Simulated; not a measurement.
**Cu wire along [111], 7 atoms a period: bands by functional and under strain**

Wanted: the relaxed geometry and the bands of the Cu wire along [111], 7 atoms a period.

Method: DFT PBE, plane waves, PAW; relaxation of a wire's period, in the first sound run; inputs show where later runs differ.

Report form: the programs' logs are mostly left out.

## 1. The starting structure

The cell holds 7 atoms: 7 Cu. Cell: a = 9.367 Å, b = 9.764 Å, c = 6.287 Å, α = 90.0°, β = 90.0°, γ = 90.0°. Vacuum lies along a and b. The structure's axis is c.

## 2. Relaxing the period

Band widths follow the bond lengths, so the wire is relaxed first. The atoms and the third cell vector are free; the box across stays fixed as vacuum. A Fermi-Dirac smearing is set since the result may be a metal. The pressure printed is a third of the stress's trace over the whole box, vacuum included; only the stress along the axis is relaxed.

The input, input.yaml:

```yaml
crystal:
  lattice:
    - [9.367, 0.0, 0.0]
    - [0.0, 9.764, 0.0]
    - [0.0, 0.0, 6.2873444315]
  atoms:
    - { symbol: Cu, position: [0.499989197, 0.499993988, 0.0] }
    - { symbol: Cu, position: [0.362976407, 0.424105966, 0.333333333] }
    - { symbol: Cu, position: [0.499989197, 0.651770032, 0.333333333] }
    - { symbol: Cu, position: [0.637001987, 0.424105966, 0.333333333] }
    - { symbol: Cu, position: [0.362976407, 0.57588201, 0.666666667] }
    - { symbol: Cu, position: [0.499989197, 0.348217943, 0.666666667] }
    - { symbol: Cu, position: [0.637001987, 0.57588201, 0.666666667] }
kpoints:
  mp_grid: { grid: [1, 1, 13] }
scf:
  occupations: { method: fermi_dirac, width: 0.05 }
hamiltonian:
  xc: pbe
relax:
  cell: { fix: [a, b, alpha, beta, gamma] }
  max_steps: 60
```

Started as:

```sh
$ dft run input.yaml --threads 8 --pin off --max-ram 16384MiB --backend cpu --events-out ev --progress --plain --runs-dir out
```

Run time: 18 s. Hardware: 8 threads of Arm Neoverse V2, shared host; peak memory 1.6 GiB.

Step by step:

```
step  energy less that of the first step (eV)  largest force component (eV/Å)  pressure (GPa)  volume (Å³)
   1                                   0.0000                          0.9141           -1.55       575.04
   2                                  -0.4141                          0.4355           -0.85       557.08
   3                                  -0.5762                          0.2861            0.36       529.00
   4                                  -0.6036                          0.0290            0.05       524.35
   5                                  -0.6076                          0.0095            0.08       516.68
  6*                                  -0.5984                          0.0099            0.09       516.68
```

Relaxation steps marked * repeat the geometry before them on a plane-wave basis chosen anew for their cell, so energy and pressure can jump there.

Forces are held to the 4 operations that the run works with; a distortion that breaks them can't arise in this run.

```
cell as run  before  after   change
      c (Å)   6.287  5.649  -10.1 %
```

The atoms that moved most (Å, along periodic axes as changes of fractional coordinates times the final cell, across vacuum about the mean position):

```
atom      dx      dy      dz  length
 Cu6   0.000   0.029   0.011   0.031
 Cu3   0.000  -0.029  -0.011   0.031
 Cu7  -0.027  -0.012   0.008   0.031
 Cu5   0.027  -0.012   0.008   0.031
 Cu4  -0.027   0.012  -0.008   0.031
 Cu2   0.027   0.012  -0.008   0.031
```

Numbers from this step:

```
energy at zero smearing    : -46367.4826 eV
cell length along the wire : 5.649 Å
```

The cell's length comes to 5.649 Å with spin left out.

## 3. The wire at its relaxed period

This step: DFT PBE, plane waves, PAW; channels and complex bands of a perfect wire.

At the relaxed period the Bloch states of the perfect wire are found at each energy: those that move forward count the open channels, and those that decay describe how a disturbance dies away inside the wire itself. An energy step of 0.035 eV is under the 0.039 eV that the program asks for its thermal average at 300 K.

The input, input.yaml:

```yaml
crystal:
  lattice:
    - [9.367, 0.0, 0.0]
    - [0.0, 9.764, 0.0]
    - [0.0, 0.0, 5.6492305444]
  atoms:
    - { symbol: Cu, position: [0.499989197, 0.5, 0.0] }
    - { symbol: Cu, position: [0.365840486, 0.425386987, 0.33186346] }
    - { symbol: Cu, position: [0.499989197, 0.648843755, 0.331349755] }
    - { symbol: Cu, position: [0.634137908, 0.425386987, 0.33186346] }
    - { symbol: Cu, position: [0.365840486, 0.574613013, 0.66813654] }
    - { symbol: Cu, position: [0.499989197, 0.351156245, 0.668650245] }
    - { symbol: Cu, position: [0.634137908, 0.574613013, 0.66813654] }
kpoints:
  mp_grid: { grid: [1, 1, 15] }
  band_path: { path: ["Γ", Z], npoints: 50 }
scf:
  occupations: { method: fermi_dirac, width: 0.05 }
hamiltonian:
  xc: pbe
output:
  transmission:
    e_range: [-2, 2]
    de: 0.035
    kmesh: [1, 1]
    reduced_basis: true
    leads: [[0, 0]]
  dos: { e_range: [-5, 4] }
  write_potential: true
  write_density: true
  volumetric_format: npy
  elf: true
```

The job ended after 92 s (8 threads; peak memory 2.7 GiB).

Numbers from this step:

```yaml
energy_at_zero_smearing: -46367.4867 eV
channels_at_the_energy_nearest_the_fermi_level_one_spin: 3
conductance_of_the_lead_as_this_run_defines_it: 2.980 G₀
band_gap: 0 eV
```

Open channels of the lead, one spin against energy, zero at the Fermi level:

```
energy (eV)  open channels of the lead, one spin
     -2.000                                    1
     -1.895                                    0
     -1.790                                    2
     -1.685                                    4
     -1.615                                    0
     -1.510                                    0
     -1.405                                    0
     -1.300                                    2
     -1.195                                    2
     -1.090                                    0
     -0.985                                    1
     -0.915                                    3
     -0.810                                    1
     -0.705                                    1
     -0.600                                    1
     -0.495                                    3
     -0.390                                    3
     -0.285                                    3
     -0.215                                    3
     -0.110                                    3
     -0.005                                    3
      0.100                                    3
      0.205                                    1
      0.310                                    1
      0.415                                    1
      0.485                                    0
      0.590                                    0
      0.695                                    0
      0.800                                    2
      0.905                                    3
      1.010                                    3
      1.115                                    3
      1.185                                    3
      1.290                                    3
      1.395                                    3
      1.500                                    3
      1.605                                    3
      1.710                                    3
      1.815                                    3
      1.885                                    3
```

The slowest values at each energy, most degenerate partners merged, listed up to 1.5 1/Å. Im kz of the slowest decaying states against energy, zero at the Fermi level:

```
energy (eV)  decay 1 (Å⁻¹)  decay 2 (Å⁻¹)  decay 3 (Å⁻¹)  decay 4 (Å⁻¹)
     -2.000         0.0954         0.0999          0.433          0.476
     -1.790          0.128          0.128          0.172          0.412
     -1.615          0.134          0.139          0.209          0.359
     -1.405         0.0774         0.0832          0.205          0.212
     -1.195          0.324          0.334          0.360          0.429
     -0.985        0.00873          0.148          0.239          0.264
     -0.810          0.254          0.257          0.426          0.436
     -0.600          0.220          0.237          0.473          0.477
     -0.390          0.645          0.647          0.742          0.826
     -0.215          0.749          0.750          0.788          0.839
     -0.005          0.828          0.841          0.844          0.853
      0.205         0.0581         0.0614          0.857          0.870
      0.415         0.0838         0.0839          0.793          0.815
      0.590         0.0269         0.0742         0.0760          0.703
      0.800         0.0207          0.628          0.680          0.765
      1.010          0.559          0.616          0.694          0.904
      1.185          0.502          0.562          0.640          0.904
      1.395          0.428          0.493          0.574          0.900
      1.605          0.342          0.416          0.505          0.890
      1.815          0.233          0.321          0.428          0.877
```

Electronic bands along the path, in eV, zero at the Fermi level:

```
  point  band 64  band 65  band 66  band 67  band 68  band 69  band 70  band 71
      Γ    -0.97    -0.52    -0.51     0.42     0.77     2.04     2.10     2.31
halfway    -0.98    -0.69    -0.36    -0.35     1.93     1.96     2.07     2.39
      Z    -0.91    -0.91     0.11     0.13     0.80     0.81     2.47     2.66
```

Valence density in the cb plane at fractional x = 0.500, with atoms of Cu within 0.2 Å of it. It is the smooth field of the valence electrons, not physical close to the nuclei.

Ten steps, logarithmic in the rise over the least value, from '0' (0 e/Å³) to '9' (44 e/Å³), each cell a mean:
```
0000000000000000
0000000000000000
0000000000000000
0000000000000000
0000000000000000
0000000000000000
0001343100000000
0003697310000000
0013798410000000
2112465211110011
6421111100111125
9731100000001148
8621110000111147
4211111012332113
0000000115884110
0000000026996200
0000000014663100
0000000001221000
0000000000000000
0000000000000000
0000000000000000
0000000000000000
0000000000000000
0000000000000000
```
Columns run along c (5.6 Å), rows up along b (9.8 Å). Atoms in or near the plane, at fractional coordinates: Cu at (0.00, 0.50), Cu at (0.33, 0.65), Cu at (0.67, 0.35).

ELF in the cb plane at fractional x = 0.500, with atoms of Cu within 0.2 Å of it. It is the smooth field of the valence electrons, not physical close to the nuclei.

Ten even steps from '0' (0.00) to '9' (0.80), each cell a mean:
```
0000000000000000
0000000000000000
0000000000000000
0001111111100000
0111111122211000
1111111122221110
1111232123332211
2212485223333222
2222596223333332
2222343223223322
4222222222223223
9522322222233237
7423322222223225
2223322222222222
2233323323663222
2233333324993222
2222333212442112
1111233211221111
0001122221111111
0000011111111110
0000000111111000
0000000000000000
0000000000000000
0000000000000000
```
Columns run along c (5.6 Å), rows up along b (9.8 Å). Atoms in or near the plane, at fractional coordinates: Cu at (0.00, 0.50), Cu at (0.33, 0.65), Cu at (0.67, 0.35).

Electrostatic potential energy in the cb plane at fractional x = 0.500, with atoms of Cu within 0.2 Å of it. With pseudopotentials it is smooth inside the atoms' cores, unlike the true potential.

Values in eV, 24 rows by 16 columns, each cell a mean:
```
  3   3   3   3   3   3   3   3   3   3   3   3   3   3   3   3
  3   3   3   3   3   3   3   3   3   3   3   3   3   3   3   3
  3   3   3   3   3   3   3   3   3   3   3   4   4   4   3   3
  3   3   3   3   3   3   3   3   3   3   4   4   4   4   4   3
  3   3   3   2   2   1   2   2   3   3   4   4   4   4   4   4
  3   3   2   0  -2  -4  -3   0   2   3   3   4   4   4   4   4
  3   2   0  -7 -21 -31 -24  -8   0   2   3   3   3   3   4   3
  3   1  -3 -21 -47 -53 -49 -25  -4   1   2   2   3   3   3   3
  1   0  -4 -24 -50 -54 -51 -29  -5   0   0   0   1   2   2   1
-11  -7  -4 -12 -32 -42 -35 -14  -2  -1  -1  -1   0   0  -3  -9
-44 -31 -11  -3  -6 -10  -7  -2   0   0  -1  -1  -1  -4 -19 -39
-54 -48 -21  -3   0   0   0   1   1   1   0   0  -1  -8 -34 -53
-52 -43 -17  -2  -1  -1   0   1   1   0  -2  -2  -2  -6 -29 -50
-28 -17  -5  -1  -1  -2  -1   0  -2 -11 -23 -23 -11  -5 -10 -23
 -3  -1   1   1   0  -1   0  -1 -10 -35 -50 -50 -34 -10  -2  -2
  2   3   3   2   2   1   1  -1 -13 -43 -54 -54 -42 -13  -1   2
  3   3   3   3   3   3   2   1  -7 -28 -45 -44 -27  -6   0   2
  3   4   4   4   3   3   3   2   0  -6 -13 -13  -6  -1   2   3
  3   4   4   4   4   4   3   3   2   1   0   0   1   2   3   3
  3   4   4   4   4   4   3   3   3   3   2   2   2   3   3   3
  3   3   4   4   4   4   3   3   3   3   3   3   3   3   3   3
  3   3   3   3   4   3   3   3   3   3   3   3   3   3   3   3
  3   3   3   3   3   3   3   3   3   3   3   3   3   3   3   3
  3   3   3   3   3   3   3   3   3   3   3   3   3   3   3   3
```
Columns run along c (5.6 Å; values clipped at the 3rd and 97th percentile), rows up along b (9.8 Å). Atoms in or near the plane, at fractional coordinates: Cu at (0.00, 0.50), Cu at (0.33, 0.65), Cu at (0.67, 0.35).

By hand: the program gives 2.5246 × 10^14 S/m² over the cell's cross-section of 91.46 Å² = 9.146 × 10^-19 m², so one cell conducts 2.309 × 10^-4 S. Divided by G0 = 2e²/h = 7.748 × 10^-5 S this is 2.98 G0, a resistance of 4.33 kΩ.

At the computed energy nearest the Fermi level there are 3 channels a spin, and the thermal average gives 2.98 G₀.

## 4. Another level of theory, level LDA, cutoff 420 eV

This step: DFT LDA, plane waves, PAW; bands of a perfect wire at the PBE geometry.

The atoms stay at the PBE geometry and the functional changes. At fixed atoms LDA and the gradient-corrected functionals usually give like bands; this run checks that. Against the first PBE run of this kind, the mesh along the wire has 11 points against 15.

input.yaml, the sections that differ from step 3:

```yaml
kpoints:
  mp_grid: { grid: [1, 1, 11] }
  band_path: { path: ["Γ", Z], npoints: 50 }
hamiltonian:
  xc: lda
# crystal, scf: as in step 3
# output: removed
```

Elapsed: 10 s, on 8 threads; peak memory 2.1 GiB; 76 s of CPU time.

Numbers from this step:

| Property | Result |
| --- | --- |
| energy at zero smearing | -45878.5865 eV |

The electronic bands at the labelled points (eV, zero at the Fermi level):

```
  point  band 64  band 65  band 66  band 67  band 68  band 69  band 70  band 71
      Γ    -0.98    -0.50    -0.49     0.43     0.78     2.15     2.18     2.34
halfway    -0.97    -0.68    -0.34    -0.33     1.94     1.97     2.16     2.46
      Z    -0.91    -0.91     0.12     0.13     0.82     0.83     2.56     2.72
```

Bands cross the Fermi level, as under PBE at the relaxed period.

## 5. Another level of theory, level PBEsol, cutoff 420 eV

This step: DFT PBEsol, plane waves, PAW; bands of a perfect wire at the PBE geometry.

Changes to input.yaml since step 4:

```diff
@@ -19,2 +19,2 @@
 hamiltonian:
-  xc: lda
+  xc: pbesol
```

Wall time 9.6 s (8 threads); peak memory 2.1 GiB; 74 s of CPU time.

Bands cross the Fermi level, as under PBE at the relaxed period.

## 6. Levels at the same atoms, level r2SCAN, cutoff 500 eV

This step: DFT r2SCAN, plane waves, PAW; bands of a perfect wire at the PBE geometry.

The atoms stay at the PBE geometry and the functional changes. r2SCAN also reads the kinetic-energy density; it often gives larger moments and wider gaps than PBE, at a higher cost. Against the first PBE run of this kind, the cutoff is 500 eV against 420 and the mesh along the wire has 11 points against 15.

Changes to input.yaml since step 5:

```diff
@@ -19,2 +19,2 @@
 hamiltonian:
-  xc: pbesol
+  xc: r2scan
```

Elapsed: 19 s, on 8 threads; peak memory 3.2 GiB; 2.4 min of CPU time.

Bands cross the Fermi level, as under PBE at the relaxed period.

(Part 1 of 2 ends here.)

[Logs are printed without paths, hosts, clocks, repeated set-up lines and the standing remarks that a program may print on its own settings, such as how far it seeks lower states.]

[Hosts, paths, dates, database ids (printed as entryN), source tags and the programs' standing remarks are cut or masked in the printed files.]
